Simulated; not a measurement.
# Relaxation energies, level shift and residence time of an excess electron in a 78-atom model of a sodium–calcium–zinc silicate glass

An electron injected into an insulating glass, by radiation or from a contact, may travel on or may distort the network around it and stay. Which it does bears on how the glass charges and how it colours under irradiation. We ask what the distortion gains and costs, how far it moves the electron's level, whether that level can be read from two eigenvalues, and how long the electron would stay.

## Four energies and two structures

Let $R_0$ be the relaxed structure of the neutral cell and $R_q$ that of the cell with one extra electron. With $E_0$ and $E_q$ the energies of the neutral and the charged cell, define

$$\lambda_q=E_q(R_0)-E_q(R_q),\qquad \lambda_0=E_0(R_q)-E_0(R_0).$$

The first is the energy the charged cell gains by relaxing. The second is the strain left in the network if the electron is then removed at fixed atoms.

Suppose both energies are parabolas along the line joining the structures, a distance $d$ apart, with stiffnesses $k_q$ and $k_0$. Integrating the linear restoring forces gives

$$\lambda_q=\int_0^d k_q x\,dx=\tfrac12k_qd^2,\qquad \lambda_0=\tfrac12k_0d^2.$$

Equal stiffnesses therefore make the two energies equal.

The vertical level is the energy to add an electron at fixed atoms, $V(R)=E_q(R)-E_0(R)$. Its change needs no parabolas:

$$V(R_0)-V(R_q)=[E_q(R_0)-E_q(R_q)]+[E_0(R_q)-E_0(R_0)]=\lambda_q+\lambda_0.$$

## The vertical level from eigenvalues

Write the Kohn–Sham energy with occupations $f_i$ as

$$E=\sum_i f_i\langle\psi_i|\hat t|\psi_i\rangle+F[n],\qquad n=\sum_i f_i|\psi_i|^2,$$

where $\hat t$ is the kinetic operator and $F$ holds all other terms. With $\hat h=\hat t+\delta F/\delta n$ and $\hat h\psi_i=\epsilon_i\psi_i$, differentiation gives

$$\frac{\partial E}{\partial f_j}=\langle\psi_j|\hat h|\psi_j\rangle+\sum_i f_i\epsilon_i\frac{\partial}{\partial f_j}\langle\psi_i|\psi_i\rangle=\epsilon_j,$$

because the orbitals stay normalised. This is Janak's theorem. Filling one level from $f=0$ to $f=1$ at fixed atoms then gives

$$V=\int_0^1\epsilon(f)\,df.$$

The approximation enters here: let $\epsilon(f)=\epsilon(0)+Uf$. Then

$$V_{\rm SJ}=\epsilon(0)+\tfrac12U=\tfrac12[\epsilon(0)+\epsilon(1)],\qquad U=\epsilon(1)-\epsilon(0)=\frac{\partial^2E}{\partial f^2}.$$

The curvature $U$ contains the self-interaction of the state and its interaction with periodic images and the compensating background.

## Thermal release

We assume that release returns the electron to the frontier level of the unrelaxed network, at a cost $\lambda_q$. For a classical harmonic mode, whose density of states is constant in energy, the fraction of attempts with enough energy is

$$\frac{\int_{\lambda_q}^{\infty}e^{-E/k_BT}dE}{\int_0^{\infty}e^{-E/k_BT}dE}=e^{-\lambda_q/k_BT},\qquad\text{so}\qquad \tau=\nu^{-1}e^{\lambda_q/k_BT}.$$

## The glass model

The cell is one small periodic sample of a disordered solid and contains a single zinc atom. Another sample would have other traps. The energies come from density-functional calculations with the RPBE functional, sampled at the zone centre. Absolute levels refer to the mean electrostatic potential, so only their differences have physical meaning here.

| quantity | symbol | value | unit | origin |
| --- | --- | --- | --- | --- |
| energy of the neutral cell on its own structure R₀, less −54949 eV | $E_0(R_0)$ | −0.23726 | eV | computed [1] |
| energy of the charged cell on R₀ (first step of its relaxation), same zero | $E_q(R_0)$ | 7.37815 | eV | computed [1] |
| energy of the charged cell on its relaxed structure R_q | $E_q(R_q)$ | 7.26935 | eV | computed [1] |
| energy of the neutral cell on R_q | $E_0(R_q)$ | 0.44905 | eV | computed [1] |
| lowest empty level of the neutral cell on R₀, on the runs' scale (zero at the mean electrostatic potential) | $\epsilon_0(R_0)$ | 7.6317 | eV | computed [1] |
| lowest empty level of the neutral cell on R_q | $\epsilon_0(R_q)$ | 6.5316 | eV | computed [1] |
| the same level in the charged cell on R_q (now filled in one spin) | $\epsilon_q(R_q)$ | 7.0780 | eV | computed [1] |
| distance from the highest filled to the lowest empty level of the neutral cell on R₀, zone centre (either may be an isolated state) | $E_g$ | 3.27 | eV | computed [1] |
| temperature | $T$ | 250 | K | chosen condition |
| attempt frequency | $\nu$ | 1.00×10¹³ | 1/s | assumed, of the order of a lattice vibration |
| unscreened image energy of a unit point charge in this cell, αe²/(8πε₀V^(1/3)) | $u$ | 2.02 | eV | from the cell, by an Ewald sum |

[1] Computed: unnamed code, Kohn-Sham DFT, RPBE, PAW, plane waves.

Constants: $k_B$ = 8.6173×10⁻⁵ eV/K.

**Relaxation energies.**

$$\lambda_q=7.37815-7.26935=0.109\ \text{eV}$$

$$\lambda_0=0.44905-(-0.23726)=0.686\ \text{eV}$$

**Vertical levels from total energies.**

$$V(R_0)=7.37815-(-0.23726)=7.6154\ \text{eV}$$

$$V(R_q)=7.26935-0.44905=6.8203\ \text{eV}$$

The level falls by

$$\lambda_q+\lambda_0=0.109+0.686=0.795\ \text{eV},$$

which equals the difference of the two vertical levels by construction.

**Move of the empty eigenvalue.**

$$\Delta\epsilon=7.6317-6.5316=1.10\ \text{eV}$$

This is about a third of the computed gap.

**Midpoint and curvature on $R_q$.**

$$V_{\rm SJ}=\tfrac12(6.5316+7.0780)=6.8048\ \text{eV}$$

$$U=7.0780-6.5316=0.546\ \text{eV}$$

**The same test of the eigenvalue on $R_0$.**

$$\delta(R_0)=V(R_0)-\epsilon_0(R_0)=7.6154-7.6317=-0.016\ \text{eV}$$

**Residence time at 250 K.**

$$\tau=\frac{1}{1.00\times10^{13}\ \text{s}^{-1}}\exp\!\left[\frac{0.109\ \text{eV}}{(8.6173\times10^{-5}\ \text{eV/K})(250\ \text{K})}\right]=1.6\times10^{-11}\ \text{s}$$

| step | symbol | value | unit |
| --- | --- | --- | --- |
| relaxation energy of the charged cell | $\lambda_q$ | 0.109 | eV |
| strain energy of the neutral network on R_q | $\lambda_0$ | 0.686 | eV |
| vertical level on R₀ from total energies | $V(R_0)$ | 7.6154 | eV |
| vertical level on R_q from total energies | $V(R_q)$ | 6.8203 | eV |
| move of the neutral cell's eigenvalue into the gap | $\Delta\epsilon$ | 1.10 | eV |
| sum of the relaxation energies | $\lambda_q+\lambda_0$ | 0.795 | eV |
| Slater–Janak estimate of the vertical level on R_q | $V_{\rm SJ}$ | 6.8048 | eV |
| curvature, the eigenvalue when filled less when empty | $U$ | 0.546 | eV |
| eigenvalue on R₀ against the vertical level there | $\delta(R_0)$ | −0.016 | eV |
| residence time | $\tau$ | 1.6×10⁻¹¹ | s |

| quantity | by hand | reference | unit | hand value less reference |
| --- | --- | --- | --- | --- |
| vertical level on R_q: midpoint of two eigenvalues against the difference of total energies | 6.8048 | 6.8203 (a) | eV | −0.015 |
| the neutral cell's eigenvalue alone against the same difference | 6.5316 | 6.8203 (a) | eV | −0.29 |
| relaxation energy of the charged cell against the strain energy of the neutral one (equal for equal parabolas) | 0.109 | 0.686 (a) | eV | −0.577 (factor 0.16) |

(a) Full calculation, as in [1].

## What the midpoint test shows

The midpoint does give the vertical energy of the trapped state, to about 0.015 eV. The reference is the total-energy difference from the same runs, so the agreement shows that $\epsilon(f)$ is nearly linear; it does not test the functional. The empty eigenvalue alone lies 0.29 eV too low, chiefly because it omits $U/2$. This is also why the eigenvalue moves further than the vertical level.

## Where the electron sits

Atoms with the largest spin moments in the charged, relaxed cell (moments in spheres about the atoms) (computed: unnamed code, Kohn-Sham DFT, RPBE, PAW, plane waves):

| atom | moment (μB) | share of the summed magnitudes |
| --- | --- | --- |
| Zn | 0.065 | 0.25 |
| O | 0.033 | 0.13 |
| O | 0.027 | 0.10 |

Zinc carries the largest spin moment, but only a quarter of the summed magnitudes. The trapped state thus involves the zinc site without being confined to it. These moments omit the density between the atomic spheres.

On $R_0$ the eigenvalue and the vertical level nearly coincide, as expected for a state spread over the cell. The full calculation of the charged cell with the atoms held at $R_0$ shows such a state: the spin moments are spread over the whole network, and zinc holds only a few per cent of their sum. On $R_q$ the eigenvalue and the vertical level differ clearly, and the positive $U$ is that of a localised state. The electron thus changes character as the atoms relax, and one parabola cannot describe the charged cell. This is the likely reason why $\lambda_q$ is so much smaller than $\lambda_0$: on $R_0$ the electron occupies an extended state lying below the trapped state's own parabola. Unequal stiffnesses may contribute as well.

## How far the residence time can be trusted

Neither relaxation energy has been corrected for the finite cell. A localised charge in a periodic cell with a neutralising background has an energy too low by about $u/\varepsilon$, where $u$ is the image energy in the data (the $V$ in its definition is the cell volume). The dielectric constant $\varepsilon$ is the static $\varepsilon_s$ once the ions have responded and the electronic $\varepsilon_\infty$ before they have. A spread charge needs no such correction.

- The electron is spread on $R_0$, so only $E_q(R_q)$ must be raised, and $\lambda_q$ is too large by about $u/\varepsilon_s$. For a typical silicate glass, with $\varepsilon_s$ roughly 7, this is about 0.3 eV, more than the whole of $\lambda_q$.
- The strain energy $\lambda_0$ is too small by about $u(1/\varepsilon_\infty-1/\varepsilon_s)$, roughly 0.6 eV with $\varepsilon_\infty$ near 2.3.

The second correction arises although the cell is neutral, since on $R_q$ it keeps the ionic polarisation made by the trapped charge. In a linear medium the strain so stored equals the energy that a localised charge gains from the ionic response. The dielectric constants of this model were not computed, so these sizes serve only as a warning.

At 250 K a change of 0.1 eV in $\lambda_q$ alters $\tau$ about a hundredfold. The computed time is therefore the result of the uncorrected model, not a bound on the real one. A barrier above $\lambda_q$ would lengthen it. So would a functional that does not over-delocalise the electron, as RPBE does, since RPBE understates both relaxation energies. The frontier level of a small cell is also not a true mobility edge.

## What this says of the glass

The drop of the vertical level, 0.795 eV, is mostly spent on straining the network, 0.686 eV, and only 0.109 eV remains to hold the electron. A deep level in the gap therefore does not by itself mean a long-lived trap. In this sample the uncorrected calculation gives a stay of about 16 ps at 250 K. Because the electron is spread on $R_0$ and localised on $R_q$, the finite-cell correction would probably remove the binding at the RPBE level. Whether the real glass holds the electron remains open.

Measured cost of this study's runs, whether or not they are used above (Na4Ca2ZnSi22O49, 78 atoms, k-mesh 1×1×1, cutoff 420 eV), all on 4 threads of Intel Xeon Platinum 8488C (Sapphire Rapids), shared host:

| run | level | charge | runs | wall time |
| --- | --- | --- | --- | --- |
| relaxation of atoms | RPBE | 0 | 1 | 77 s |
| SCF and DOS | RPBE | 0 | 2 | 8.9 to 9.4 s each |
| SCF and DOS | RPBE, spin-polarised | -1 | 2 | 22 to 26 s each |
| relaxation of atoms | RPBE, spin-polarised | -1 | 1 | 2.1 min |
| relaxation of atoms | RPBE, spin-polarised | +1 | 1 | 2.8 min |
